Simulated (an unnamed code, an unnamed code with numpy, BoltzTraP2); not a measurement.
# NaTlCl2 (invented, CuAu-ordered zincblende type): polar coupling, polarons and model mobilities

Wanted: Fröhlich constants, polaron energies and a first estimate of mobilities in NaTlCl2 (invented, CuAu-ordered zincblende type). The cell was relaxed beforehand at this level; its volume lies 10.2 % under that of the starting entry.

Method: DFT LDA, scalar-relativistic, plane waves, PAW, in the unnamed code.

### Step 1. The starting structure

It takes space group P-4m2 (No. 115, tetragonal). The conventional cell has a = 4.545 Å, b = 4.545 Å, c = 6.458 Å, α = 90.00°, β = 90.00°, γ = 90.00°. Na has 4 Cl at 2.63 Å nearest. Nearest to Tl lie 4 Cl at 2.96 Å. Nearest to Cl lie 2 Na at 2.63 Å and 2 Tl at 2.96 Å. Farther neighbours and most contacts between anions are not listed.

### Step 2. Tight relaxation

The runs that follow take small differences, which need a base closer to rest than an ordinary relaxation gives.

input.yaml reads:

```yaml
crystal:
  lattice:
    - [4.5447756221, 0.0, 0.0]
    - [0.0, 4.5447756221, 0.0]
    - [0.0, 0.0, 6.4584046359]
  atoms:
    - { symbol: Na, position: [0.0, 0.0, 0.0] }
    - { symbol: Tl, position: [0.5, 0.5, 0.5] }
    - { symbol: Cl, position: [0.0, 0.5, 0.2055821477] }
    - { symbol: Cl, position: [0.5, 0.0, 0.7944178523] }
kpoints:
  mp_grid: { grid: [6, 6, 4] }
hamiltonian:
  xc: lda
scf:
  occupations: { method: fixed }
output:
  forces: true
  stress: true
  eigenvalues: true
relax:
  adjacent_minimum: "off"
  f_tol: 0.001
  max_steps: 60
  cell: { stress_tol: 0.01 }
```

Started as:

```
dft run input.yaml --threads 2 --pin off --max-ram 5120MiB --backend cpu --events-out ev --progress --plain --runs-dir out
```

Numbers of over 12 decimals in the logs are rounded to 6 here.

Output:

```text
Engine: dft, aarch64-unknown-linux-gnu
Pseudopotentials: kind: paw
Pseudopotential: Na, paw, valence charge 9, recommended cutoff 420 eV (normal), Na.paw
Pseudopotential: Tl, paw, valence charge 13, recommended cutoff 420 eV (normal), Tl.paw
Pseudopotential: Cl, paw, valence charge 7, recommended cutoff 420 eV (normal), Cl.paw
Functional definition: SPW92
  exchange = slater_x
[...]
cell:  # Å, volume = 132.8480 Å³
    - [4.436733, 0, -1.466880951738769e-17]
    - [0, 4.436733, 0]
    - [-2.0845277141857123e-17, 0, 6.748830]
  atoms:
    - { symbol: Na, position: [0, 0, 0] }
    - { symbol: Tl, position: [0.500000, 0.500000, 0.500000] }
    - { symbol: Cl, position: [-1.3225978511725722e-19, 0.500000, 0.208935] }
    - { symbol: Cl, position: [0.500000, 0, 0.791065] }
[key lines of the parts left out:]
SCF converged after 5 iterations
Free energy (F): -14706.121095 eV
Fermi energy:    1.472776 eV
P = ⅓ Tr σ = 0.0000 GPa (0.000 kbar)
```

Run time: 45 s. Hardware: 2 threads of Arm Neoverse V1, shared host; peak memory 0.38 GiB.

Relaxation path:

```tsv
step	energy less that of the first step (eV)	largest force component (eV/Å)	pressure (GPa)	volume (Å³)
1	0.0000	0.0030	-0.02	133.40
2	0.0000	0.0012	-0.01	133.32
3	0.0000	0.0007	0.00	133.21
4	-0.0001	0.0040	-0.01	133.27
5	-0.0002	0.0198	-0.12	133.45
6	-0.0004	0.0064	-0.02	133.22
7	-0.0006	0.0034	-0.02	133.06
8	-0.0006	0.0006	-0.01	132.80
9	-0.0006	0.0000	0.00	132.86
10	-0.0006	0.0001	0.00	132.85
11*	-0.0006	0.0001	0.00	132.85
```

Relaxation steps marked * repeat the geometry before them on a plane-wave basis chosen anew for their cell, so energy and pressure can jump there.

Forces are held to the 8 operations that the run works with; a distortion that breaks them can't arise in this run.

```tsv
conventional cell, symmetrised	before	after	change
a (Å)	4.545	4.437	-2.4 %
b (Å)	4.545	4.437	-2.4 %
c (Å)	6.458	6.749	+4.5 %
volume (Å³/atom)	33.35	33.21	-0.4 %
```

The atoms that moved most (Å, as changes of fractional coordinates times the final cell):

```tsv
atom	dx	dy	dz	length
Cl4	0.000	0.000	-0.023	0.023
Cl3	0.000	0.000	0.023	0.023
```

The relaxed structure:

```xyz
4
Lattice="4.4367 0.0000 0.0000 0.0000 4.4367 0.0000 0.0000 0.0000 6.7488" Properties=species:S:1:pos:R:3 pbc="T T T"
Na    0.0000    0.0000    0.0000
Tl    2.2184    2.2184    3.3744
Cl    0.0000    2.2184    1.4101
Cl    2.2184    0.0000    5.3388
```

Numbers from this step:

* free energy: -14706.1211 eV
* pressure: 3.09e-6 GPa
* energy per atom: -3676.5303 eV
* volume per atom: 33.21 Å³
* VBM k: -0.5, -0.5, -0.5
* CBM k: 0, 0, -0.5
* gap on the ground-state mesh: 3.017 eV
* direct gap on the ground-state mesh: 3.402 eV

### Step 3. Curvature at the band edges

The curvature is taken from levels at small steps around each extremum, in 13 directions and at two step lengths.

input.yaml reads:

```yaml
crystal:
  lattice:
    - [4.4367331918, 0.0, 0.0]
    - [0.0, 4.4367331918, 0.0]
    - [0.0, 0.0, 6.7488301537]
  atoms:
    - { symbol: Na, position: [0.0, 0.0, 0.0] }
    - { symbol: Tl, position: [0.5, 0.5, 0.5] }
    - { symbol: Cl, position: [0.0, 0.5, 0.2089353887] }
    - { symbol: Cl, position: [0.5, 0.0, 0.7910646113] }
kpoints:
  mp_grid: { grid: [6, 6, 4] }
hamiltonian:
  xc: lda
scf:
  occupations: { method: gaussian, width: 0.01 }
  n_extra_bands: 10
output:
  eigenvalues: true
  eigenstates:
    kpoints:
      - [0.0, 0.0, -0.5]
      - [0.005649024, 0.0, -0.5]
      - [0.0, 0.005649024, -0.5]
      - [0.0, 0.0, -0.491407123]
      - [0.003994463, 0.003994463, -0.5]
      - [0.003994463, -0.003994463, -0.5]
      - [0.003994463, 0.0, -0.493923918]
      - [0.003994463, 0.0, -0.506076082]
      [... 257 more points cut here ...]
checkpoint:
  read: start.run
  write: ck
  compress: false
  write_wavefunctions: false
  write_every: 100000
```

Output:

```text
[...]
Crystal: 4 atoms, lattice volume = 132.848 Å³
Basis set: ecut = 420 eV, 2607 PW (Γ)
Bands: 28, of which v1, the nominal top of the filled ones, is band 18 counted from 1 (17 counted from 0)
Symmetry: 8 space group operations
[...]
k-points: 30 of 144 (time reversal used)
[...]
--- Band table (eV; the first three rows and the last of 30) ---
  k-point 0: bands = [... 14 lower, -0.3579, -0.0893, -0.0893, 0.3321, 5.1918, 6.4209, 7.0717, 7.0717, ... 6 higher]
  k-point 1: bands = [... 14 lower, -0.4911, -0.1572, -0.1572, 0.7524, 4.8307, 6.7724, 7.1000, 7.1000, ... 6 higher]
  k-point 2: bands = [... 14 lower, -0.3774, -0.2785, -0.2785, 1.0876, 4.4898, 7.1290, 7.1290, 7.2260, ... 6 higher]
  k-point 29: bands = [... 14 lower, -0.7373, -0.7373, -0.6093, 1.4728, 5.2937, 5.2937, 7.8977, 8.1553, ... 6 higher]
[key lines of the parts left out:]
SCF converged after 2 iterations
Free energy (F): -14706.121095 eV
Fermi energy:    2.981266 eV
```

Elapsed: 40 s, on 2 threads; peak memory 0.67 GiB.

This step gave:

```yaml
gap: 3.017 eV
least_direct_gap_at_the_extrema: 3.402 eV
```

Principal masses from central differences at 0.008 and 0.03 1/Å; none where several bands meet, where no mass tensor could be fitted or where the gap at the point is too small for a parabola. Band extrema:

```tsv
band	point	k1	k2	k3	valleys in the zone	degeneracy	E - E_VBM (eV)	direct gap there (eV)	m1 (m_e)	m2 (m_e)	m3 (m_e)	DOS mass of one valley (m_e)	conductivity mass (m_e)	non-parabolicity (1/eV)
conduction	Z	0	0	-0.5	1	1	3.017	3.402	0.453	0.453	0.486	0.464	0.463	-
conduction	M	-0.5	-0.5	0	1	2	3.226	3.642	-	-	-	-	-	-
conduction	R	0	-0.5	-0.5	2	1	3.312	4.057	0.675	1.28	47.3	3.44	1.31	-
valence	A	-0.5	-0.5	-0.5	1	1	0	3.821	0.908	1.89	1.89	1.48	1.39	-
valence	(0.13,-0.5,0)	0.1305	-0.5	0	4	1	-0.2103	3.522	1.11	2.35	4.15	2.21	1.92	-
```

The refined gap is 3.017 eV, within a few meV of the value on the ground-state mesh. Spin–orbit coupling is left out, and with these heavy atoms it can move the edges and change the masses.

### Step 4. Deformation potentials

Levels of different cells share no zero. Differences between bands need none; single edges are taken against the potential at the nuclei and a deep semicore band.

This step: DFT LDA, scalar-relativistic, plane waves, PAW (unnamed code with numpy post-processing).

Numbers from this step:

| Item | Value |
| --- | --- |
| modulus for uniform scaling (Voigt) | 19.3 GPa |
| conduction volume potential | 0.985 eV, from the deepest semicore band |
| valence volume potential | -0.194 eV, from the deepest semicore band |
| longitudinal constants | 20, 20, 24.1 GPa, along x, y and z of the run's Cartesian frame, ions relaxed |
| effective acoustic potentials | 0.92, 1.62 eV, electrons and holes, as the scattering model takes them: the volume part, with a shear part where a uniaxial potential or b and d were obtained; below cubic symmetry the r.m.s. over the strain directions that were run, each counted once |
| bulk modulus | 15.7 GPa |
| volume deformation potential of the gap | 1.179 eV, dE_gap/dlnV |
| pressure coefficient of the gap | 145.4 meV/GPa |

Central differences at +-0.005; hydro per unit volume strain; mean over a degenerate set; potential at the nuclei: smooth potential under a Gaussian of 0.2 Å, mean over atoms; neither reference gives absolute potentials. Deformation, by row:

```tsv
strain	band	point	kx (Å⁻¹)	ky (Å⁻¹)	kz (Å⁻¹)	dE/d(strain), from the electrostatic potential at the nuclei (eV)	the same from the deepest semicore band (eV)	lowest branch less the mean (eV)	highest branch less the mean (eV)
hydro	conduction	Z	0	0	-0.466	-0.67	0.985	-	-
hydro	conduction	M	-0.708	-0.708	0	0.55	2.205	0	0
hydro	conduction	R	0	-0.708	-0.466	-0.047	1.608	-	-
hydro	valence	A	-0.708	-0.708	-0.466	-1.849	-0.194	-	-
xx	conduction	Z	0	0	-0.466	-0.802	0.935	-	-
xx	conduction	M	-0.708	-0.708	0	0.782	2.519	-2.915	2.915
xx	conduction	R	0	-0.708	-0.466	0.411	2.148	-	-
xx	conduction	R	-0.708	0	-0.466	2.368	4.106	-	-
xx	valence	A	-0.708	-0.708	-0.466	-1.133	0.604	-	-
zz	conduction	Z	0	0	-0.466	-0.42	0.899	-	-
zz	conduction	M	-0.708	-0.708	0	-0.112	1.208	0	0
zz	conduction	R	0	-0.708	-0.466	-3.215	-1.896	-	-
zz	valence	A	-0.708	-0.708	-0.466	-3.534	-2.215	-	-
```

One per cent more volume, by uniform scaling, moves the gap of 3.02 eV by +12 meV.

### Step 5. Linear response at Γ

The response to fields and displacements at Γ gives ε∞, the Born charges and the optical modes.

This step: DFT LDA, scalar-relativistic, plane waves, PAW (unnamed code).

input.yaml, the sections that differ from step 3:

```yaml
scf:
  occupations: { method: fixed }
output:
  eigenvalues: true
phonons:
  method: dfpt
  dielectric: true
  rigid_motions: translations
# crystal, kpoints, hamiltonian: as in step 3
# checkpoint: removed
```

Output:

```text
[...]
Crystal: 4 atoms, lattice volume = 132.848 Å³
Basis set: ecut = 420 eV, 2607 PW (Γ), exchange–correlation on 60×60×96 points (8 copies of the dense FFT grid, shifted against one another)
Bands: 22, of which v1, the nominal top of the filled ones, is band 18 counted from 1 (17 counted from 0)
[... 1 set-up line as in the run before ...]
k-points: 76 of 144 (irreducible under 1 space group operation, time reversal used)
[...]
optical modes at Γ + LO–TO along q̂ = [1.0000, 0.0000, 0.0000]:
      ω (cm⁻¹)  modes    IR ((D/Å)²/amu)
[...]
optical modes at Γ + LO–TO along q̂ = [0.0000, 1.0000, 0.0000]:
      ω (cm⁻¹)  modes    IR ((D/Å)²/amu)
[...]
optical modes at Γ + LO–TO along q̂ = [0.0000, 0.0000, 1.0000]:
      ω (cm⁻¹)  modes    IR ((D/Å)²/amu)
[...]
130.25      1             0.2917
        167.55      1             0.0000
        211.43      2             2.8300
        235.76      1             3.9451
[key lines of the parts left out:]
SCF converged after 9 iterations
Free energy (F): -14706.121097 eV
Fermi energy:    1.472777 eV
```

It took 2 min on 2 threads; peak memory 1.1 GiB; 4 min of CPU time.

Numbers from this step:

```
point group : -42m
```

ε∞:

```
2.85 0.00 0.00
0.00 2.85 0.00
0.00 0.00 2.96
```

ε₀ (ions relaxed, fixed cell):

```
6.96 0.00 0.00
0.00 6.96 0.00
0.00 0.00 5.67
```

Born charge (rows field, columns displacement) (e), principal values of the symmetric part by kind of site:

```tsv
atom	atoms with these values	low	middle	high	mean
Na1	1	0.98	0.98	1.18	1.05
Tl2	1	1.32	1.32	1.62	1.42
Cl3	2	-1.56	-1.40	-0.75	-1.24
```

In full for Tl2:

```
1.32 0.00 0.00
0.00 1.32 0.00
0.00 0.00 1.62
```

Transverse modes. Lines of the infrared spectrum (strongest = 100):

```tsv
position (cm⁻¹)	label	IR intensity ((D/A)^2/amu), degenerate modes summed, relative
25	E	3.7
115	E	100
117	B2	34
168	A1	0.0
189	B2	95
211	E	86
```

No LO-TO term; unit eigenvectors of the mass-weighted matrix. Modes at Γ, with each element's share of the kinetic energy:

```tsv
mode	frequency (cm⁻¹)	symmetry	Na %	Tl %	Cl %
1	0.0	-	8	69	24
2	0.0	-	8	69	24
3	0.0	-	8	69	24
4	24.7	E	31	14	55
5	24.7	E	31	14	55
6	115.3	E	0	17	83
7	115.3	E	0	17	83
8	117.2	B2	13	31	55
9	167.6	A1	0	0	100
10	189.3	B2	79	0	21
11	211.4	E	61	0	39
12	211.4	E	61	0	39
```

Displacements in mode 4 (24.7 cm⁻¹), the largest set to 1:
```
Na1 -0.35  0.98  0.00
Tl2  0.08 -0.23  0.00
Cl3  0.12  1.00  0.00
Cl4 -0.36 -0.34  0.00
```

Displacements in mode 11 (211.4 cm⁻¹), the largest set to 1:
```
Na1  0.00  1.00  0.00
Tl2  0.00  0.00  0.00
Cl3  0.00 -0.64  0.00
Cl4  0.00 -0.03  0.00
```

The ions raise the dielectric constant from 2.89 to 6.53, as means over the axes. At Γ itself the modes leave out the LO-TO term; with it the longitudinal polar modes lie above their transverse partners.

### Step 6. Models fed with these numbers

The masses and dielectric data now enter closed formulas: Feynman's polaron for polar coupling.

This step: DFT LDA, scalar-relativistic, plane waves, PAW (unnamed code with numpy post-processing).

Isotropic Froehlich model, one effective LO mode; binding, v, w, mass and radius near 0 K, while the mobility takes v and w at 300 K. Polarons, by row:

```tsv
carrier	Froehlich alpha	alpha hw (meV)	Feynman binding energy (meV)	v	w	model mass v²/w² (band masses)	radius (Å)	Hellwarth mobility at 300 K (cm²/Vs)
electron	3.18	74.1	78	3.42	2.47	1.92	25.4	14.3
hole	5.68	132	148	4.44	1.9	5.46	9.55	1.44
```

Polar modes alone. Electron mobility, Hellwarth polaron against temperature:

```tsv
temperature (K)	electron mobility, Hellwarth polaron (cm²/Vs)
100	49.3
150	25.7
200	19
300	14.3
400	12.4
500	11.3
700	9.86
```

Polar modes alone. Hole mobility, Hellwarth polaron against temperature:

```tsv
temperature (K)	hole mobility, Hellwarth polaron (cm²/Vs)
100	4.5
150	2.25
200	1.72
300	1.44
400	1.36
500	1.31
700	1.25
```

Formulas: α = (e²/4πε₀ħ)(1/ε∞ − 1/ε₀)√(m/2ħω) with the density-of-states mass of one valley; Feynman's variational v and w at temperature (Ōsaka), with Hellwarth's mobility on the conductivity mass; acoustic rate ∝ D² kT g(E)/C; Brooks–Herring impurities; elastic rates added at each energy, and the polar term solved with its in-scattering on Rode's ladder of energies E ± ħω; hydrogenic level 13.6 eV · m/ε₀² on the conductivity mass.

The models took:

| Property | Result |
| --- | --- |
| masses from | DFT LDA, scalar-relativistic, plane waves, PAW  |
| coupling from | DFT LDA, scalar-relativistic, plane waves, PAW  |
| ε∞ | 2.888  |
| ε static | 6.529  |
| LO energy | 23.31 meV, effective (Hellwarth-Biaggio B) |
| longitudinal modulus | 21.4 GPa |
| potential reference | deepest semicore band  |
| electron DOS mass | 0.464 m_e, one valley and band |
| electron conductivity mass | 0.463 m_e |
| electron valleys or bands | 1  |
| hole DOS mass | 1.48 m_e, one valley and band |
| hole conductivity mass | 1.39 m_e |
| hole valleys or bands | 1  |

### Step 7. Outcome

```yaml
electron_polaron: α = 3.18, binding 78 meV, Hellwarth mobility (polar modes) 14.3 cm²/Vs at 300 K
hole_polaron: α = 5.68, binding 148 meV, Hellwarth mobility (polar modes) 1.44 cm²/Vs at 300 K
```

In words: Both carriers couple with intermediate strength, and form large polarons of raised mass. No relaxation-time mobility is given for the electron: its polar coupling is too strong for a scattering picture. No relaxation-time mobility is given for the hole: its polar coupling is too strong for a scattering picture. The continuum model cannot tell whether a carrier traps itself on a few atoms, as holes do in many halides and oxides. The pressure coefficient in the table follows from the strain along each axis, since pressure strains this cell unevenly. These are closed-form models on parabolic, isotropic bands, good for trends. They leave out intervalley, optical deformation and piezoelectric scattering, so where polar coupling is weak the mobilities can be several times too high, for holes up to ten times. Semilocal functionals usually give gaps that are too small, and light masses that are too light along with them. Spin–orbit coupling is left out, which can shift and split bands of the heavier elements. The structure was built on a prototype and is not known to exist; its stability against other structures was not tested. Below cubic symmetry pressure strains the axes unequally, so the pressure coefficient is built from the potentials along the axes and differs from −a/B.

[Launcher and loader lines and one remark on files are left out of these logs.]

[Logs are printed without paths, hosts, clocks, repeated set-up lines and the standing remarks that a program may print on its own settings, such as how far it seeks lower states.]

[Hosts, paths, dates, database ids (printed as entryN), source tags and the programs' standing remarks are cut or masked in the printed files.]
